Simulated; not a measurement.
# Decaying states in the gap of BaSrAlSbO6

Wanted: the relaxed cell of BaSrAlSbO6, its band edges and its decay constants. It is built by putting Al for Y in the BaSrYSbO6 structure of space group F-43m, with the volume rescaled by atomic radii. The parent structure comes from the Materials Project.

Main program and level: unnamed code; PBEsol DFT, plane waves, PAW files, in the first sound run; inputs show where later runs differ.

This is a report of a sequence of runs, with most program output left out.

The structure was built from a prototype and need not be the compound's stable phase.

## (1) Starting point

Symmetry: F-43m, No. 216, cubic system. Conventional cell: a = 8.129 Å, b = 8.129 Å, c = 8.129 Å, α = 90.00°, β = 90.00°, γ = 90.00°. Nearest to Ba lie 12 O at 2.88 Å. Nearest to Sr lie 12 O at 2.88 Å. Nearest to Al lie 6 O at 2.14 Å. Nearest to Sb lie 6 O at 1.93 Å. Nearest to O lie 1 Sb at 1.93 Å and 1 Al at 2.14 Å and 2 Sr at 2.88 Å and 2 Ba at 2.88 Å. It derives from BaSrYSbO6. Al for Y in the BaSrYSbO6 structure of space group F-43m. Farther neighbours and most contacts between anions are not listed.

Structure file:

```cif
data_structure
_symmetry_space_group_name_H-M 'P 1'
_symmetry_Int_Tables_number 1
_cell_length_a 5.7478
_cell_length_b 5.7478
_cell_length_c 5.7478
_cell_angle_alpha 60.000
_cell_angle_beta 60.000
_cell_angle_gamma 60.000
_cell_volume 134.27
loop_
_atom_site_label
_atom_site_type_symbol
_atom_site_fract_x
_atom_site_fract_y
_atom_site_fract_z
_atom_site_occupancy
Ba1 Ba 0.75000 0.75000 0.75000 1
Sr2 Sr 0.25000 0.25000 0.25000 1
Al3 Al 0.50000 0.50000 0.50000 1
Sb4 Sb 0.00000 0.00000 0.00000 1
O5 O 0.76308 0.23692 0.23692 1
O6 O 0.23692 0.76308 0.76308 1
O7 O 0.23692 0.76308 0.23692 1
O8 O 0.76308 0.23692 0.76308 1
O9 O 0.23692 0.23692 0.76308 1
O10 O 0.76308 0.76308 0.23692 1
```

## (2) Cell and atoms at rest

The substituted atoms don't fit the parent's cell, so cell and atoms relax together. A small smearing keeps the run stable in case the gap closes on the way.

File input.yaml:

```yaml
crystal:
  lattice:
    - [0.0, 4.0642806881, 4.0642806881]
    - [4.0642806881, 0.0, 4.0642806881]
    - [4.0642806881, 4.0642806881, 0.0]
  atoms:
    - { symbol: Ba, position: [0.75, 0.75, 0.75] }
    - { symbol: Sr, position: [0.25, 0.25, 0.25] }
    - { symbol: Al, position: [0.5, 0.5, 0.5] }
    - { symbol: Sb, position: [0.0, 0.0, 0.0] }
    - { symbol: O, position: [0.76308336, 0.23691664, 0.23691664] }
    - { symbol: O, position: [0.23691664, 0.76308336, 0.76308336] }
    - { symbol: O, position: [0.23691664, 0.76308336, 0.23691664] }
    - { symbol: O, position: [0.76308336, 0.23691664, 0.76308336] }
    - { symbol: O, position: [0.23691664, 0.23691664, 0.76308336] }
    - { symbol: O, position: [0.76308336, 0.76308336, 0.23691664] }
kpoints:
  mp_grid: { grid: [6, 6, 6] }
scf:
  occupations: { method: gaussian, width: 0.03 }
hamiltonian:
  xc: pbesol
output:
  forces: true
  stress: true
relax:
  f_tol: 0.02
  max_steps: 60
  cell: {}
```

The run is started by

```sh
dft run input.yaml --threads 2 --pin off --max-ram 4096MiB --backend cpu --events-out ev --progress --plain --runs-dir out
```

Run time: 31 s. Hardware: 2 threads of Intel Xeon Platinum 8488C (Sapphire Rapids), shared host; peak memory 0.5 GiB; 59 s of CPU time.

Step by step:

| step | energy less that of the first step (eV) | largest force component (eV/Å) | pressure (GPa) | volume (Å³) |
| --- | --- | --- | --- | --- |
| 1 | 0.0000 | 3.4522 | -5.76 | 134.27 |
| 2 | -1.7238 | 0.8650 | 0.68 | 122.10 |
| 3 | -1.7920 | 0.0724 | 0.56 | 121.30 |
| 4 | -1.7906 | 0.0025 | -0.24 | 121.94 |
| 5 | -1.7914 | 0.0012 | 0.00 | 121.76 |
| 6* | -1.7618 | 0.0002 | -0.44 | 121.76 |
| 7 | -1.7636 | 0.0000 | 0.01 | 121.44 |
| 8* | -1.7622 | 0.0000 | -0.01 | 121.44 |

Relaxation steps marked * repeat the geometry before them on a plane-wave basis chosen anew for their cell, so energy and pressure can jump there.

Forces are held to the 24 operations that the run works with; a distortion that breaks them can't arise in this run.

| conventional cell, symmetrised | before | after | change |
| --- | --- | --- | --- |
| a (Å) | 8.129 | 7.861 | -3.3 % |
| b (Å) | 8.129 | 7.861 | -3.3 % |
| c (Å) | 8.129 | 7.861 | -3.3 % |
| volume (Å³/atom) | 13.43 | 12.14 | -9.6 % |

The atoms that moved most (Å, as changes of fractional coordinates times the final cell):

| atom | dx | dy | dz | length |
| --- | --- | --- | --- | --- |
| O7 | 0.000 | 0.131 | 0.000 | 0.131 |
| O5 | 0.131 | 0.000 | 0.000 | 0.131 |
| O9 | 0.000 | 0.000 | 0.131 | 0.131 |
| O8 | 0.000 | -0.131 | 0.000 | 0.131 |
| O10 | 0.000 | 0.000 | -0.131 | 0.131 |
| O6 | -0.131 | 0.000 | 0.000 | 0.131 |

This step gave:

```yaml
free_energy: -19662.8760 eV
fermi_energy: 11.10 eV
pressure: -0.006419 GPa
```

The largest force component on a free atom ends at 8.6e-6 eV/Å.

## (3) Band edges

The energy window and the wavevectors of the next steps follow from the band edges, so these are searched first, off the mesh as well.

File input.yaml:

```yaml
crystal:
  lattice:
    - [0.0, 3.9304419393, 3.9304419393]
    - [3.9304419393, 0.0, 3.9304419393]
    - [3.9304419393, 3.9304419393, 0.0]
  atoms:
    - { symbol: Ba, position: [0.75, 0.75, 0.75] }
    - { symbol: Sr, position: [0.25, 0.25, 0.25] }
    - { symbol: Al, position: [0.5, 0.5, 0.5] }
    - { symbol: Sb, position: [0.0, 0.0, 0.0] }
    - { symbol: O, position: [0.7463579158, 0.2536420842, 0.2536420842] }
    - { symbol: O, position: [0.2536420842, 0.7463579158, 0.7463579158] }
    - { symbol: O, position: [0.2536420842, 0.7463579158, 0.2536420842] }
    - { symbol: O, position: [0.7463579158, 0.2536420842, 0.7463579158] }
    - { symbol: O, position: [0.2536420842, 0.2536420842, 0.7463579158] }
    - { symbol: O, position: [0.7463579158, 0.7463579158, 0.2536420842] }
kpoints:
  mp_grid: { grid: [6, 6, 6] }
  band_path: { path: [VBM, CBM], npoints: 30 }
scf:
  occupations: { method: fixed }
hamiltonian:
  xc: pbesol
output:
  eigenvalues: true
  write_potential: true
  write_density: true
  volumetric_format: npy
  elf: true
```

Run time: 13 s. Hardware: 2 threads; peak memory 0.5 GiB.

This step gave:

```
Fermi energy        : 10.15 eV
gap on the k-mesh   : 1.901 eV
gap on path         : 1.901 eV, by band count; negative where bands overlap
direct gap on path  : 1.901 eV
edge places on path : 0, 0 1/A along the path
```

Levels at VBM (eV): -5.26, -5.26, -5.26, -2.22, -2.22, -2.22, -1.66, -1.66, -1.25, -1.25, -1.25, -0.49, -0.49, -0.49, 0.00, 0.00, 0.00, 1.90, 5.23, 5.23, 5.68, 5.68, 5.68, 7.14, 7.38, 7.38, 7.38.

Valence density in the ac plane of the conventional cell at fractional y = 0.000, with atoms of Al and Sb and O within 0.2 Å of it. It is the smooth field of the valence electrons, not physical close to the nuclei.

Ten steps, logarithmic in the rise over the least value, from '_' (0 e/Å³) to '@' (19 e/Å³), each cell a mean:
```
@@##==--++####==::..______..--**##**==--++%%
**==::::--++==--............::==++==--::--++
--::......::::......::::::......::::....::--
==--::__________..--==++==::__________..--==
##++--..________::==####**--..________::==**
##**--..________::++####**--..________::++##
**++::__________..--++**==::__________..==**
==--..____....__..::------....__....__..::--
........::----::..::====--::..::----::......
____..--++**++--::==####++----==****==::..__
____..==**####==--**@@@@##==--**####++::..__
____..--**##**==--++%%@@##==--++####==::..__
......::==++==--::--++**==::::--++==--......
::::......::::....::----::......::::......::
++==::__________..--====--::__________..--==
##**--..________::==**##++--..________::==##
##**--..________::++####**--..________::++##
**==::__________..==****++::__________..--++
----....__....__..::--==--..____....__..::--
==--::..::----::..............::----::..::==
##++----==****==::..______..--++**++--::==##
@@##==--**####++::..______..==**####==--**@@
```
Columns run along a (7.9 Å), rows up along c (7.9 Å), edges of the conventional cell, whose origin can differ from the input's. Atoms in or near the plane, at fractional coordinates: Al at (0.50, 0.00), Al at (0.00, 0.50), Sb at (0.00, 0.00), Sb at (0.50, 0.50), O at (0.25, 0.00), O at (0.75, 0.50), O at (0.75, 0.00), O at (0.25, 0.50), O at (0.00, 0.25), O at (0.50, 0.75), O at (0.50, 0.25), O at (0.00, 0.75).

Electrostatic potential energy in the ac plane of the conventional cell at fractional y = 0.000, with atoms of Al and Sb and O within 0.2 Å of it. With pseudopotentials it is smooth inside the atoms' cores, unlike the true potential.

Ten even steps from '0' (-37 eV) to '9' (15 eV), each cell a mean:
```
4357301676776673016644
4468866987666897578754
6689999998778999999976
5799999999657999999986
0499999996104999999971
0389999996003899999950
2599999998326999999973
7899999998768999999997
6789989986545799899986
6678534764344586347866
8667200564444462005767
7667301664443573016767
6689757875444688669876
7899999997666899999987
5799999998657999999996
0499999997104999999961
0389999995003899999960
2699999997325999999983
6899999999778999999987
4579989998667899899865
4458634786666785347643
4446200576786672005644
```
Columns run along a (7.9 Å; values clipped at the 3rd and 97th percentile), rows up along c (7.9 Å), edges of the conventional cell, whose origin can differ from the input's. Atoms in or near the plane, at fractional coordinates: Al at (0.50, 0.00), Al at (0.00, 0.50), Sb at (0.00, 0.00), Sb at (0.50, 0.50), O at (0.25, 0.00), O at (0.75, 0.50), O at (0.75, 0.00), O at (0.25, 0.50), O at (0.00, 0.25), O at (0.50, 0.75), O at (0.50, 0.25), O at (0.00, 0.75).

ELF in the ac plane of the conventional cell at fractional y = 0.000, with atoms of Al and Sb and O within 0.2 Å of it. It is the smooth field of the valence electrons, not physical close to the nuclei.

Values, 12 rows by 16 columns, each cell a mean:
```
0.07 0.19 0.46 0.72 0.72 0.73 0.34 0.07 0.07 0.20 0.64 0.74 0.72 0.61 0.22 0.10
0.44 0.32 0.17 0.37 0.45 0.22 0.26 0.63 0.69 0.39 0.18 0.39 0.44 0.20 0.24 0.42
0.61 0.74 0.31 0.04 0.03 0.16 0.68 0.72 0.61 0.77 0.32 0.04 0.03 0.15 0.65 0.71
0.71 0.73 0.25 0.06 0.07 0.13 0.56 0.71 0.68 0.68 0.23 0.06 0.06 0.13 0.60 0.74
0.54 0.27 0.25 0.56 0.60 0.32 0.21 0.30 0.30 0.24 0.22 0.53 0.62 0.36 0.21 0.48
0.02 0.22 0.72 0.71 0.62 0.65 0.24 0.06 0.03 0.17 0.50 0.70 0.61 0.77 0.42 0.03
0.07 0.20 0.64 0.74 0.72 0.61 0.22 0.10 0.07 0.19 0.46 0.72 0.72 0.73 0.34 0.07
0.69 0.39 0.18 0.39 0.44 0.20 0.24 0.42 0.44 0.32 0.17 0.37 0.45 0.22 0.26 0.63
0.61 0.77 0.32 0.04 0.03 0.15 0.65 0.71 0.61 0.74 0.31 0.04 0.03 0.16 0.68 0.72
0.68 0.68 0.23 0.06 0.06 0.13 0.60 0.74 0.71 0.73 0.25 0.06 0.07 0.13 0.56 0.71
0.30 0.24 0.22 0.53 0.62 0.36 0.21 0.48 0.54 0.27 0.25 0.56 0.60 0.32 0.21 0.30
0.03 0.17 0.50 0.70 0.61 0.77 0.42 0.03 0.02 0.22 0.72 0.71 0.62 0.65 0.24 0.06
```
Columns run along a (7.9 Å), rows up along c (7.9 Å), edges of the conventional cell, whose origin can differ from the input's. Atoms in or near the plane, at fractional coordinates: Al at (0.50, 0.00), Al at (0.00, 0.50), Sb at (0.00, 0.00), Sb at (0.50, 0.50), O at (0.25, 0.00), O at (0.75, 0.50), O at (0.75, 0.00), O at (0.25, 0.50), O at (0.00, 0.25), O at (0.50, 0.75), O at (0.50, 0.25), O at (0.00, 0.75).

The searched edges give 1.90 eV, as on the mesh.

## (4) Complex bands

This step: PBEsol DFT, plane waves, PAW files; complex bands by layer matching along the plane's normal.

The same crystal is laid in a cell whose first two vectors span the (111) plane (indices of the standard conventional cell, whose axes can be ordered otherwise than in the bulk input). At fixed energy and wavevector in the plane the solver finds all kz, real and complex. A few wavevectors are listed, (0, 0) and (0.5, 0) in units of the plane's reciprocal vectors; the slowest state needn't be among them.

File input.yaml:

```yaml
crystal:
  lattice:
    - [5.558484297, 0.0, 0.0]
    - [2.779242148, 4.813788607, 0.0]
    - [0.0, 3.209192405, 4.538483423]
  atoms:
    - { symbol: Ba, position: [0.25, 0.5, 0.75] }
    - { symbol: Sr, position: [0.75, 0.5, 0.25] }
    - { symbol: Al, position: [0.5, 0.0, 0.5] }
    - { symbol: Sb, position: [0.0, 0.0, 0.0] }
    - { symbol: O, position: [0.7463579158, 0.0, 0.2536420842] }
    - { symbol: O, position: [0.2536420842, 0.0, 0.7463579158] }
    - { symbol: O, position: [0.2536420842, 0.0, 0.2536420842] }
    - { symbol: O, position: [0.7463579158, 0.0, 0.7463579158] }
    - { symbol: O, position: [0.7463579158, 0.5072841684, 0.7463579158] }
    - { symbol: O, position: [0.2536420842, 0.4927158316, 0.2536420842] }
kpoints:
  mp_grid: { grid: [6, 6, 6] }
scf:
  occupations: { method: fixed }
hamiltonian:
  xc: pbesol
output:
  eigenvalues: true
  transmission:
    leads: [[0, 0]]
    kpoints: [[0.0, 0.0], [0.5, 0.0]]
    e_range: [-1.0, 2.9]
    de: 0.07
```

It took 58 s on 2 threads; peak memory 0.83 GiB; 85 s of CPU time.

Numbers from this step:

- level to which the leads are filled: 0.9505 eV from the Fermi level
- decay constant at the filling level, zone centre: 0.2020 Å⁻¹
- decay constant at the filling level, slowest listed point: 0.202 Å⁻¹

K parallel (0, 0); values up to 1.5 1/Å, a degenerate pair printed once or twice; energies at which all values exceed this have no row. Im kz of the slowest decaying states against energy, zero at the highest filled level on the SCF mesh:

| energy (eV) | decay 1 (Å⁻¹) | decay 2 (Å⁻¹) | decay 3 (Å⁻¹) | decay 4 (Å⁻¹) |
| --- | --- | --- | --- | --- |
| -1.0000 | 0.211 | 0.305 | 0.361 | 0.391 |
| -0.7200 | 0.0139 | 0.290 | 0.382 | 0.470 |
| -0.5100 | 0.278 | 0.333 | 0.394 | 0.511 |
| -0.2300 | 0.127 | 0.360 | 0.406 | 0.538 |
| -0.0200 | 0.163 | 0.382 | 0.414 | 0.541 |
| 0.2600 | 0.191 | 0.202 | 0.364 | 0.404 |
| 0.4700 | 0.202 | 0.255 | 0.417 | 0.426 |
| 0.7500 | 0.207 | 0.299 | 0.429 | 0.431 |
| 1.0300 | 0.199 | 0.329 | 0.436 | 0.438 |
| 1.2400 | 0.185 | 0.346 | 0.439 | 0.442 |
| 1.5200 | 0.151 | 0.362 | 0.442 | 0.445 |
| 1.7300 | 0.106 | 0.371 | 0.444 | 0.446 |
| 2.0100 | 0.379 | 0.445 | 0.446 | 0.544 |
| 2.2200 | 0.382 | 0.442 | 0.447 | 0.541 |
| 2.5000 | 0.384 | 0.436 | 0.447 | 0.535 |
| 2.7800 | 0.382 | 0.427 | 0.446 | 0.527 |

K parallel (0, 0). The Re kz of states that move upwards by energy, zero at the highest filled level on the SCF mesh:

| energy (eV) | channel 1 (Å⁻¹) | channel 2 (Å⁻¹) | channel 3 (Å⁻¹) | channel 4 (Å⁻¹) |
| --- | --- | --- | --- | --- |
| -1.0000 | -0.207 | 0.431 | - | - |
| -0.7200 | -0.503 | -0.503 | -0.133 | - |
| -0.5100 | -0.593 | -0.186 | -0.186 | -0.0396 |
| -0.2300 | -0.371 | -0.238 | -0.238 | - |
| -0.0200 | -0.103 | -0.0605 | -0.0605 | - |
| 0.2600 | - | - | - | - |
| 0.4700 | - | - | - | - |
| 0.7500 | - | - | - | - |
| 1.0300 | - | - | - | - |
| 1.2400 | - | - | - | - |
| 1.5200 | - | - | - | - |
| 1.7300 | - | - | - | - |
| 2.0100 | 0.0903 | - | - | - |
| 2.2200 | 0.161 | - | - | - |
| 2.5000 | 0.232 | - | - | - |
| 2.7800 | 0.296 | - | - | - |

K parallel (0.5, 0); values up to 1.5 1/Å, a degenerate pair printed once or twice; energies at which all values exceed this have no row. Table of Im kz of the slowest decaying states by energy, zero at the highest filled level on the SCF mesh:

| energy (eV) | decay 1 (Å⁻¹) | decay 2 (Å⁻¹) | decay 3 (Å⁻¹) | decay 4 (Å⁻¹) |
| --- | --- | --- | --- | --- |
| -1.00 | 0.263 | 0.309 | 0.412 | 0.455 |
| -0.79 | 0.0190 | 0.0252 | 0.318 | 0.408 |
| -0.58 | 0.124 | 0.125 | 0.194 | 0.362 |
| -0.44 | 0.0693 | 0.191 | 0.243 | 0.246 |
| -0.23 | 0.189 | 0.295 | 0.310 | 0.418 |
| -0.02 | 0.143 | 0.248 | 0.333 | 0.362 |
| 0.12 | 0.259 | 0.277 | 0.354 | 0.387 |
| 0.33 | 0.311 | 0.347 | 0.379 | 0.418 |
| 0.54 | 0.339 | 0.399 | 0.402 | 0.441 |
| 0.75 | 0.361 | 0.416 | 0.442 | 0.461 |
| 0.96 | 0.380 | 0.429 | 0.473 | 0.476 |
| 1.10 | 0.391 | 0.436 | 0.485 | 0.491 |
| 1.31 | 0.406 | 0.443 | 0.496 | 0.514 |
| 1.52 | 0.419 | 0.448 | 0.505 | 0.533 |
| 1.66 | 0.429 | 0.447 | 0.510 | 0.544 |
| 1.87 | 0.443 | 0.516 | 0.551 | 0.559 |
| 2.08 | 0.445 | 0.520 | 0.549 | 0.569 |
| 2.29 | 0.445 | 0.523 | 0.547 | 0.573 |
| 2.50 | 0.442 | 0.525 | 0.544 | 0.577 |
| 2.64 | 0.438 | 0.526 | 0.543 | 0.580 |
| 2.85 | 0.430 | 0.525 | 0.540 | 0.582 |

At the listed wavevectors the last open channel is at -0.02 eV and the next at +1.94 eV on the grid. At +0.96 eV, the grid energy nearest the filling level (the middle of the gap on the SCF mesh), the slowest state at the listed wavevectors decays with κ = 0.202 Å⁻¹, its amplitude falling by e over 5.0 Å. Through 1 nm of this crystal that state's transmission falls by exp(−2 × 0.202 Å⁻¹ × 10 Å) = 0.018.

## (5) Band edges at another level, cutoff 1142.88 eV

This step: PBEsol DFT, plane waves, norm-conserving files.

The edges again with norm-conserving files, at the same atoms. Against that run the cutoff is 1143 eV against 420.

File input.yaml:

```yaml
crystal:
  lattice:
    - [0.0, 3.9304419393, 3.9304419393]
    - [3.9304419393, 0.0, 3.9304419393]
    - [3.9304419393, 3.9304419393, 0.0]
  atoms:
    - { symbol: Ba, position: [0.75, 0.75, 0.75] }
    - { symbol: Sr, position: [0.25, 0.25, 0.25] }
    - { symbol: Al, position: [0.5, 0.5, 0.5] }
    - { symbol: Sb, position: [0.0, 0.0, 0.0] }
    - { symbol: O, position: [0.7463579158, 0.2536420842, 0.2536420842] }
    - { symbol: O, position: [0.2536420842, 0.7463579158, 0.7463579158] }
    - { symbol: O, position: [0.2536420842, 0.7463579158, 0.2536420842] }
    - { symbol: O, position: [0.7463579158, 0.2536420842, 0.7463579158] }
    - { symbol: O, position: [0.2536420842, 0.2536420842, 0.7463579158] }
    - { symbol: O, position: [0.7463579158, 0.7463579158, 0.2536420842] }
kpoints:
  mp_grid: { grid: [6, 6, 6] }
  band_path: { path: [VBM, CBM], npoints: 30 }
scf:
  occupations: { method: fixed }
hamiltonian:
  xc: pbesol
  pseudopotentials: { kind: nc }
output:
  eigenvalues: true
```

Run time: 48 s. Hardware: 2 threads; peak memory 0.84 GiB.

This step gave:

```yaml
free_energy: -6929.4215 eV
fermi_energy: 10.31 eV
gap_on_the_k_mesh: 1.895 eV
gap_on_path: 1.895 eV, by band count; negative where bands overlap
direct_gap_on_path: 1.895 eV
```

Levels at VBM (eV): -5.27, -5.27, -5.27, -2.22, -2.22, -2.22, -1.69, -1.69, -1.24, -1.24, -1.24, -0.50, -0.50, -0.50, 0.00, 0.00, 0.00, 1.90, 5.24, 5.24, 5.69, 5.69, 5.69, 7.15, 7.40, 7.40, 7.40.

The searched edges give 1.90 eV, as on the mesh.

(Continued in part 2 of 2.)

[Logs are printed without paths, hosts, clocks, repeated set-up lines and the standing remarks that a program may print on its own settings, such as how far it seeks lower states.]

[Hosts, paths, dates, database ids (printed as entryN), source tags and the programs' standing remarks are cut or masked in the printed files.]
